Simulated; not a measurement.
# Simulated STM of Ir(110)-(2x1)-Ag surface alloy, part 2 of 3

Wanted: filled- and empty-state images of Ir(110)-(2x1)-Ag surface alloy.

Plane-wave DFT, PBE-D3(BJ), built-in PAW (the session's first sound run).

So far, work function, upper face (eV): step 2 (relaxation) 4.67.

## (3) Band densities for the images

This step: plane-wave DFT, PBE-D3(BJ), built-in PAW; Tersoff-Hamann images.

In the Tersoff-Hamann model the current follows the density of the states between the Fermi level and the bias, at the tip's place. That density is a faint tail, so the mesh is dense, empty bands are added and converged tightly, and narrow windows give the spectrum.

The input, input.yaml:

```yaml
crystal:
  lattice:
    - [3.84, 0.0, 0.0]
    - [0.0, 5.4305800795, 0.0]
    - [0.0, 0.0, 22.7945800795]
  atoms:
    - { symbol: Ir, position: [0.0, 0.0, 0.3728956607] }
    - { symbol: Ir, position: [0.0, 0.5, 0.3728956607] }
    - { symbol: Ir, position: [0.5, 0.25, 0.4324556533] }
    - { symbol: Ir, position: [0.5, 0.75, 0.4324556533] }
    - { symbol: Ir, position: [0.0, 0.0, 0.4903684069] }
    - { symbol: Ir, position: [0.0, 0.5, 0.4889244723] }
    - { symbol: Ir, position: [0.5, 0.2489236123, 0.5515021102] }
    - { symbol: Ir, position: [0.5, 0.7510763877, 0.5515021102] }
    - { symbol: Ir, position: [0.0, 0.0, 0.6046621485] }
    - { symbol: Ag, position: [0.0, 0.5, 0.6207605822] }
kpoints:
  mp_grid: { grid: [16, 12, 1] }
hamiltonian:
  xc: pbe
  dispersion: d3bj
scf:
  occupations: { method: fermi_dirac, width: 0.05 }
  convergence: { dr2_threshold: 1.0e-09 }
  n_extra_bands: 22
efield:
  axis: 3
  dipole_correction: true
  ramp_position: 0.97
  ramp_width: 0.06
output:
  band_densities:
    - { e_range: [-0.05, 0] }
    - { e_range: [-0.4, 0] }
    - { e_range: [-1.2, 0] }
    - { e_range: [0, 0.05] }
    - { e_range: [0, 0.4] }
    - { e_range: [0, 1.2] }
    - { e_range: [-2.0, -1.8] }
    - { e_range: [-1.8, -1.6] }
    - { e_range: [-1.6, -1.4] }
    - { e_range: [-1.4, -1.2] }
    - { e_range: [-1.2, -1.0] }
    - { e_range: [-1.0, -0.8] }
    - { e_range: [-0.8, -0.6] }
    - { e_range: [-0.6, -0.4] }
    - { e_range: [-0.4, -0.2] }
    - { e_range: [-0.2, 0.0] }
    - { e_range: [0.0, 0.2] }
    - { e_range: [0.2, 0.4] }
    - { e_range: [0.4, 0.6] }
    - { e_range: [0.6, 0.8] }
    - { e_range: [0.8, 1.0] }
    - { e_range: [1.0, 1.2] }
    - { e_range: [1.2, 1.4] }
    - { e_range: [1.4, 1.6] }
    - { e_range: [1.6, 1.8] }
    - { e_range: [1.8, 2.0] }
  band_residual_tolerance: 0.0001
  dos: { projected: true, e_range: [-5, 4] }
  write_potential: true
  write_density: true
  volumetric_format: npy
```

Run with:

```sh
$ dft run input.yaml --threads 4 --pin off --max-ram 6144MiB --backend cpu --events-out ev --progress --plain --runs-dir out
```

Numbers of over 12 decimals in the logs are rounded to 6 here.

The log of the run:

```text
[...]
Crystal: 10 atoms, lattice volume = 475.345 Å³
Basis set: ecut = 420 eV, 9271 PW (Γ)
Bands: 108, of which v1, the nominal top of the filled ones, is band 86 counted from 1 (85 counted from 0)
Symmetry: 4 space group operations
[...]
k-points: 63 of 192
[...]
SCF iter   1: F=—  HF=-115005.516261 eV  |F-HF|=—  |Δ(HF+E_count)|=         —  Δρ=7.44e-3  dr2=8.73e-1  ethr=1.77e-3  p=0.051 e·Å  D=1.93e-2 V/Å  ΔV_dip=-0.44 eV  dr2_dipole=2.28e-1  V_vac-E_F(+/−)=4.38/4.82 eV  ⟨swp⟩=7.8  Hψ=28893  notcnv=0  defer=252
[...]
SCF iter  12: F=-115005.489968 eV  HF=-115005.489968 eV  |F-HF|=1.31e-10  |Δ(HF+E_count)|=   2.87e-9  Δρ=1.18e-7  dr2=1.46e-10  ethr=1.00e-12  p=0.027 e·Å  D=1.03e-2 V/Å  ΔV_dip=-0.23 eV  dr2_dipole=6.74e-12  V_vac-E_F(+/−)=4.66/4.90 eV  ⟨swp⟩=17.8  Hψ=24766  notcnv=0
SCF 1 converged in 12 iterations: F = -115005.489968 eV  dr2 = 1.46e-10
[...]
WARN: The output density's exchange-correlation potential varies sharply where the density is thin. Do not read a vacuum level from v_tot or v_xc, or from such a field of the output density. On a cell that repeats whose density bears no net charge and no dipole along the vacuum's axis use v_es (v_loc + v_h of the components); under efield.dipole_correction with no amplitude use v_es + v_field, which holds any externa [...]
SCF converged after 12 iterations
Free energy (F): -115005.489968 eV
[...]
Internal energy: -115005.374234 eV  (E = F + TS)
E sigma→0 (E₀):  -115005.432101 eV
Entropy (-TS):   -0.115734 eV (-11.573 meV/atom)
Fermi energy:    4.141586 eV
Dipole field:    D = 0.010253 V/Å  (p = 0.026935 e·Å, saw-weighted, corrected)
Work function:   Φ+ = 4.6646 eV   Φ− = 4.8983 eV
[...]
--- Band table (eV; the first three rows and the last of 63) ---
  k-point 0: bands = [... 82 lower, 4.0285, 4.0423, 4.3185, 4.4305, 4.5174, 4.7087, 4.7179, 4.9459, ... 18 higher]
  k-point 1: bands = [... 82 lower, 4.0252, 4.0258, 4.3202, 4.3539, 4.5192, 4.6878, 4.7605, 4.8637, ... 18 higher]
  k-point 2: bands = [... 82 lower, 3.9048, 3.9613, 4.2534, 4.3401, 4.4593, 4.5828, 4.7030, 4.8348, ... 18 higher]
  k-point 62: bands = [... 82 lower, 3.3167, 3.3306, 3.4349, 3.5039, 3.9231, 4.1067, 4.1492, 4.5328, ... 18 higher]
--- Band densities, each state counted as filled ---
  window                                       electrons  max residual (eV)  cut levels
  e_range: [-0.05, 0]                           0.687500             5.3e-6           0
  e_range: [-0.4, 0]                            5.343750             5.3e-6           0
  e_range: [-1.2, 0]                           16.041667             5.3e-6           0
  e_range: [0, 0.05]                            0.760417             8.3e-6           0
  e_range: [0, 0.4]                             5.968750             2.7e-5           0
  e_range: [0, 1.2]                            14.729167             3.5e-5           0
  e_range: [-2, -1.8]                           2.697917             2.7e-6           0
  e_range: [-1.8, -1.6]                         2.427083             2.8e-6           0
  e_range: [-1.6, -1.4]                         2.020833             2.6e-6           0
  e_range: [-1.4, -1.2]                         2.437500             2.5e-6           0
  e_range: [-1.2, -1]                           3.333333             2.7e-6           0
  e_range: [-1, -0.8]                           2.760417             2.7e-6           0
  e_range: [-0.8, -0.6]                         1.843750             2.8e-6           0
  e_range: [-0.6, -0.4]                         2.760417             2.7e-6           0
  e_range: [-0.4, -0.2]                         2.552083             2.8e-6           0
  e_range: [-0.2, 0]                            2.791667             5.3e-6           0
  e_range: [0, 0.2]                             3.052083             2.7e-5           0
  e_range: [0.2, 0.4]                           2.916667             2.7e-5           0
  e_range: [0.4, 0.6]                           2.447917             3.5e-5           0
  e_range: [0.6, 0.8]                           2.552083             3.3e-5           0
  e_range: [0.8, 1]                             2.197917             2.2e-5           0
  e_range: [1, 1.2]                             1.562500             2.7e-5           0
  e_range: [1.2, 1.4]                           1.260417             2.7e-5           0
  e_range: [1.4, 1.6]                           0.802083             2.2e-5           0
  e_range: [1.6, 1.8]                           0.562500             2.1e-5           0
  e_range: [1.8, 2]                             0.500000             1.7e-5           0
```

Elapsed: 2.8 min, on 4 threads of Arm Neoverse V1, shared host; peak memory 3.5 GiB.

Numbers from this step:

- energy at zero smearing: -115005.4321 eV
- work function, upper face: 4.665 eV
- work function, lower face: 4.898 eV
- dipole along the normal: 0.02693 e·Å
- decay constant at -0.05 V: 1.207 Å⁻¹
- decay constant at -0.4 V: 1.181 Å⁻¹
- decay constant at -1.2 V: 1.224 Å⁻¹
- decay constant at +0.05 V: 1.132 Å⁻¹
- decay constant at +0.4 V: 1.088 Å⁻¹
- decay constant at +1.2 V: 1.103 Å⁻¹
- step between the vacuum levels: -0.2337 eV

Tip height over the top atom over a1 and a2. Constant current at the density 1.074e-07 e/Å^3, sample bias +0.05 V.

Ten even steps from '0' (4.972 Å) to '9' (5.033 Å):
```
555444444333333333344444455
555544443333322333334444555
555554443322222222334445555
666655443222111122234455666
777665443221111112234456677
887766543211000011234566778
888876543211000011234567888
999876543210000001234567899
999887653210000001235678899
999987653210000001235678999
999887653210000001235678899
999876543210000001234567899
888876543211000011234567888
887766543211000011234566778
777665443221111112234456677
666655443222111122234455666
555554443322222222334445555
555544443333322333334444555
555444444333333333344444455
554444444333333333344444445
```
Columns: a1 from 0 to 0.963; rows upwards: a2 from 0 to 0.95.

Tip height over the top atom over a1 and a2. Constant current at the density 3.502e-04 e/Å^3, sample bias +1.2 V.

Values in Å, 12 rows by 16 columns, each cell a mean:
```
3.22 3.21 3.18 3.14 3.08 3.02 2.96 2.92 2.91 2.93 2.99 3.05 3.11 3.16 3.19 3.21
3.17 3.16 3.14 3.09 3.04 2.98 2.91 2.87 2.86 2.89 2.94 3.00 3.06 3.11 3.15 3.17
3.11 3.10 3.07 3.03 2.97 2.91 2.85 2.81 2.80 2.82 2.88 2.94 3.00 3.05 3.09 3.11
3.05 3.04 3.01 2.97 2.91 2.85 2.79 2.75 2.74 2.76 2.82 2.88 2.94 2.99 3.03 3.05
3.03 3.01 2.99 2.94 2.89 2.83 2.77 2.72 2.71 2.74 2.79 2.85 2.91 2.96 3.00 3.02
3.02 3.01 2.98 2.94 2.88 2.82 2.76 2.72 2.71 2.73 2.79 2.84 2.90 2.96 2.99 3.01
3.02 3.01 2.98 2.94 2.88 2.82 2.76 2.72 2.71 2.73 2.79 2.85 2.91 2.96 2.99 3.02
3.04 3.03 3.00 2.96 2.90 2.84 2.78 2.74 2.72 2.75 2.80 2.87 2.93 2.98 3.01 3.03
3.08 3.07 3.04 3.00 2.94 2.88 2.82 2.78 2.77 2.79 2.85 2.91 2.97 3.02 3.06 3.08
3.15 3.14 3.11 3.07 3.01 2.95 2.89 2.85 2.84 2.86 2.92 2.98 3.04 3.09 3.13 3.15
3.20 3.19 3.17 3.12 3.07 3.01 2.95 2.90 2.89 2.92 2.97 3.03 3.09 3.14 3.18 3.20
3.23 3.22 3.19 3.15 3.10 3.04 2.98 2.93 2.92 2.95 3.00 3.06 3.12 3.17 3.20 3.22
```
Columns: a1 from 0 to 0.963; rows upwards: a2 from 0 to 0.95.

Tip height over the top atom over a1 and a2. Constant current at the density 2.037e-04 e/Å^3, sample bias -1.2 V.

Ten even steps from '_' (2.80 Å) to '@' (3.18 Å):
```
********++++====--::::....____....::::--====++++******
##********++====--::....________....::--====++********
####******++====--::....________....::--====++******##
######****++====--::..____________..::--====++****####
########****++==--::..____________..::--==++****######
%%%%%%####**++==--::....________....::--==++**####%%%%
%%%%%%%%####**++==--::..________..::--==++**####%%%%%%
@@@@@@%%%%##**++==--::....____....::--==++**##%%%%@@@@
@@@@@@@@%%####**++==--::..____..::--==++**####%%@@@@@@
@@@@@@@@%%%%##**++==--::........::--==++**##%%%%@@@@@@
@@@@@@@@%%####**++==--::..____..::--==++**####%%@@@@@@
@@@@@@%%%%##**++==--::....____....::--==++**##%%%%@@@@
%%%%%%%%####**++==--::..________..::--==++**####%%%%%%
%%%%%%####**++==--::....________....::--==++**####%%%%
########****++==--::..____________..::--==++****######
######****++====--::..____________..::--====++****####
####******++====--::....________....::--====++******##
##********++====--::....________....::--====++********
********++++====--::::....____....::::--====++++******
********++++====--::::....____....::::--====++++******
```
Columns: a1 from 0 to 0.963; rows upwards: a2 from 0 to 0.95.

Tip height over the top atom over a1 and a2. Constant current at the density 1.527e-06 e/Å^3, sample bias -1.2 V.

Ten even steps from '_' (4.94 Å) to '@' (5.08 Å):
```
++++++====----::::..________________..::::----====++++
++++++++====--::::....____________....::::--====++++++
****++++++==----::....____________....::----==++++++**
********++++==--::::....________....::::--==++++******
######****++++==--::......____......::--==++++****####
%%%%######**++==----::............::----==++**######%%
%%%%%%%%####**++==--::::........::::--==++**####%%%%%%
@@@@@@%%%%##**++====--::::....::::--====++**##%%%%@@@@
@@@@@@@@%%####**++==--::::::::::::--==++**####%%@@@@@@
@@@@@@@@%%####**++==--::::::::::::--==++**####%%@@@@@@
@@@@@@@@%%####**++==--::::::::::::--==++**####%%@@@@@@
@@@@@@%%%%##**++====--::::....::::--====++**##%%%%@@@@
%%%%%%%%####**++==--::::........::::--==++**####%%%%%%
%%%%######**++==----::............::----==++**######%%
######****++++==--::......____......::--==++++****####
********++++==--::::....________....::::--==++++******
****++++++==----::....____________....::----==++++++**
++++++++====--::::....____________....::::--====++++++
++++++====----::::..________________..::::----====++++
++++======----::::..________________..::::----======++
```
Columns: a1 from 0 to 0.963; rows upwards: a2 from 0 to 0.95.

Density over a1 and a2. Constant height 5 Å over the top atom, sample bias +1.2 V.

Values in units of 1e-6 e/Å³, 12 rows by 16 columns, each cell a mean:
```
5.3 5.2 5.1 4.9 4.7 4.5 4.4 4.3 4.3 4.3 4.4 4.6 4.8 5.0 5.2 5.2
5.1 5.0 4.9 4.7 4.5 4.4 4.2 4.1 4.1 4.1 4.3 4.4 4.6 4.8 4.9 5.0
4.8 4.7 4.6 4.4 4.3 4.1 4.0 3.9 3.9 3.9 4.0 4.2 4.3 4.5 4.7 4.7
4.4 4.4 4.3 4.1 4.0 3.8 3.7 3.6 3.6 3.7 3.8 3.9 4.1 4.2 4.3 4.4
4.2 4.2 4.1 4.0 3.8 3.7 3.6 3.5 3.5 3.5 3.6 3.7 3.9 4.0 4.1 4.2
4.1 4.1 4.0 3.9 3.7 3.6 3.5 3.4 3.4 3.4 3.5 3.6 3.8 3.9 4.0 4.1
4.2 4.1 4.0 3.9 3.8 3.6 3.5 3.5 3.4 3.5 3.6 3.7 3.8 4.0 4.1 4.1
4.3 4.3 4.2 4.1 3.9 3.8 3.7 3.6 3.6 3.6 3.7 3.8 4.0 4.1 4.2 4.3
4.6 4.6 4.5 4.3 4.1 4.0 3.9 3.8 3.8 3.8 3.9 4.0 4.2 4.4 4.5 4.6
5.0 4.9 4.8 4.6 4.4 4.3 4.1 4.0 4.0 4.1 4.2 4.3 4.5 4.7 4.8 4.9
5.2 5.1 5.0 4.9 4.7 4.5 4.3 4.2 4.2 4.3 4.4 4.6 4.7 4.9 5.1 5.2
5.3 5.3 5.2 5.0 4.8 4.6 4.4 4.3 4.3 4.4 4.5 4.7 4.9 5.1 5.2 5.3
```
Columns: a1 from 0 to 0.963; rows upwards: a2 from 0 to 0.95.

The local density of states 4 A over the top atom by energy, zero at the Fermi level; values in e/(Å³ eV):

| energy (eV) | mean over the cell | over Ag (atom 10) | over Ir (atom 9) |
| --- | --- | --- | --- |
| -1.90 | 3.1e-6 | 4.6e-6 | 2.1e-6 |
| -1.70 | 6.4e-6 | 8.4e-6 | 5.7e-6 |
| -1.50 | 4.3e-6 | 6.1e-6 | 3.2e-6 |
| -1.30 | 9.7e-6 | 1.4e-5 | 7.6e-6 |
| -1.10 | 1.3e-5 | 1.7e-5 | 1.4e-5 |
| -0.90 | 1.3e-5 | 1.6e-5 | 1.7e-5 |
| -0.70 | 8.2e-6 | 1.3e-5 | 7.9e-6 |
| -0.50 | 2.0e-5 | 2.9e-5 | 2.3e-5 |
| -0.30 | 1.9e-5 | 2.5e-5 | 2.0e-5 |
| -0.10 | 1.6e-5 | 2.3e-5 | 1.4e-5 |
| -0.03 | 1.0e-5 | 1.6e-5 | 9.9e-6 |
| 0.03 | 2.1e-5 | 2.5e-5 | 2.2e-5 |
| 0.10 | 3.0e-5 | 3.4e-5 | 3.4e-5 |
| 0.30 | 5.0e-5 | 5.2e-5 | 6.4e-5 |
| 0.50 | 4.6e-5 | 4.2e-5 | 7.7e-5 |
| 0.70 | 3.8e-5 | 2.8e-5 | 6.4e-5 |
| 0.90 | 2.2e-5 | 2.3e-5 | 3.0e-5 |
| 1.10 | 1.3e-5 | 1.7e-5 | 1.3e-5 |
| 1.30 | 2.2e-5 | 2.7e-5 | 2.3e-5 |
| 1.50 | 1.2e-5 | 1.8e-5 | 1.3e-5 |
| 1.70 | 2.5e-5 | 4.0e-5 | 2.0e-5 |
| 1.90 | 1.6e-5 | 2.0e-5 | 2.3e-5 |

States from 0 to 0.05 eV. The planar mean of the window's density by height over the top atom:

| height over the top atom (Å) | planar mean of the window's density (e/Å³) |
| --- | --- |
| 1.50 | 2.3e-4 |
| 1.75 | 1.4e-4 |
| 2.00 | 8.2e-5 |
| 2.25 | 4.9e-5 |
| 2.50 | 2.9e-5 |
| 2.75 | 1.7e-5 |
| 3.00 | 9.9e-6 |
| 3.25 | 5.7e-6 |
| 3.50 | 3.3e-6 |
| 3.75 | 1.9e-6 |
| 4.00 | 1.1e-6 |
| 4.25 | 6.1e-7 |
| 4.50 | 3.4e-7 |
| 4.75 | 1.9e-7 |
| 5.00 | 1.1e-7 |
| 5.25 | 6.0e-8 |
| 5.50 | 3.4e-8 |
| 5.75 | 1.9e-8 |
| 6.00 | 1.1e-8 |
| 6.25 | 5.9e-9 |
| 6.50 | 3.4e-9 |
| 6.75 | 1.9e-9 |
| 7.00 | 1.1e-9 |

Projected DOS per atom over height of the atomic layer and energy from the Fermi level. Layers: Ir2 Ir2 Ir2 Ir2 AgIr from below.

Values in states/eV, 22 rows by 5 columns, each cell a mean:
```
0.18 0.20 0.24 0.25 0.17
0.16 0.17 0.16 0.22 0.15
0.22 0.30 0.20 0.25 0.23
0.30 0.37 0.28 0.32 0.33
0.28 0.34 0.24 0.35 0.27
0.26 0.31 0.31 0.34 0.23
0.42 0.66 0.52 0.66 0.32
1.22 1.30 1.28 0.88 0.46
1.62 1.18 1.46 1.11 1.02
1.93 1.24 1.29 1.53 1.02
1.84 1.32 0.88 1.62 1.18
1.52 0.97 0.76 1.20 1.11
1.85 1.09 1.08 1.43 1.49
1.41 0.94 0.93 1.11 1.07
2.07 0.74 1.11 1.01 1.24
1.29 0.76 0.70 0.87 1.01
1.63 1.34 1.21 1.62 1.40
1.80 1.45 1.41 1.43 1.53
1.60 1.29 1.38 1.33 2.63
1.08 1.23 1.20 0.97 2.82
1.23 1.48 1.02 1.46 3.33
1.01 1.41 0.85 1.28 1.88
```
Columns: height of the atomic layer (Å) from 8.5 to 14.0; rows upwards: energy from the Fermi level (eV) from -4.97 to 3.92.

Band density in the cb plane at fractional x = 0.000, with atoms of Ir and Ag within 0.2 Å of it.

Ten steps, logarithmic in the rise over the least value, from '0' (0.000 Å⁻³) to '9' (0.059 Å⁻³), each cell a mean:
```
00123466652146776413676653100000000000000000
00112346531035666312466642100000000000000000
00112223310012333101234321100000000000000000
00123222210011221100011111100000000000000000
01234445431023553321002211100000000000000000
01346767674157667642025642210000000000000000
01357998996279889852146654210000000000000000
01357887886278778752136643210000000000000000
01245657643145665431014532110000000000000000
01233333321012442110001111100000000000000000
00122222210011222100122221100000000000000000
00112234420024554311355432100000000000000000
00123456541146777412576653100000000000000000
00123567763136666413677653100000000000000000
```
Columns run along c (16.0 Å, from fractional 0.26 to 0.96 of the cell), rows up along b (5.4 Å). Atoms in or near the plane, at fractional coordinates: Ir at (0.37, 0.00), Ir at (0.37, 0.50), Ir at (0.49, 0.00), Ir at (0.49, 0.50), Ir at (0.60, 0.00), Ag at (0.62, 0.50).

Band density in the cb plane at fractional x = 0.000, with atoms of Ir and Ag within 0.2 Å of it.

Ten steps, logarithmic in the rise over the least value, from '0' (0.00 Å⁻³) to '9' (0.23 Å⁻³), each cell a mean:
```
00124688874257887525899875310000000000000000
00123577763146777423799864310000000000000000
00123344432123444212466643210000000000000000
00123333331112332211233332210000000000000000
01234566653135665421113432210000000000000000
01246788885257777642137753321000000000000000
01246899995279889752257865421000000000000000
01246899985268888752147864321000000000000000
01235678864246776531125643211000000000000000
01123445442123443221123322210000000000000000
00123333331112333211345443210000000000000000
00123456642135665313578754210000000000000000
00124688874247888524799875310000000000000000
00124688874247777425899875310000000000000000
```
Columns run along c (16.0 Å, from fractional 0.26 to 0.96 of the cell), rows up along b (5.4 Å). Atoms in or near the plane, at fractional coordinates: Ir at (0.37, 0.00), Ir at (0.37, 0.50), Ir at (0.49, 0.00), Ir at (0.49, 0.50), Ir at (0.60, 0.00), Ag at (0.62, 0.50).

(Continued in part 3 of 3.)

[Logs are printed without paths, hosts, clocks, repeated set-up lines and the standing remarks that a program may print on its own settings, such as how far it seeks lower states.]

[Hosts, paths, dates, database ids (printed as entryN), source tags and the programs' standing remarks are cut or masked in the printed files.]
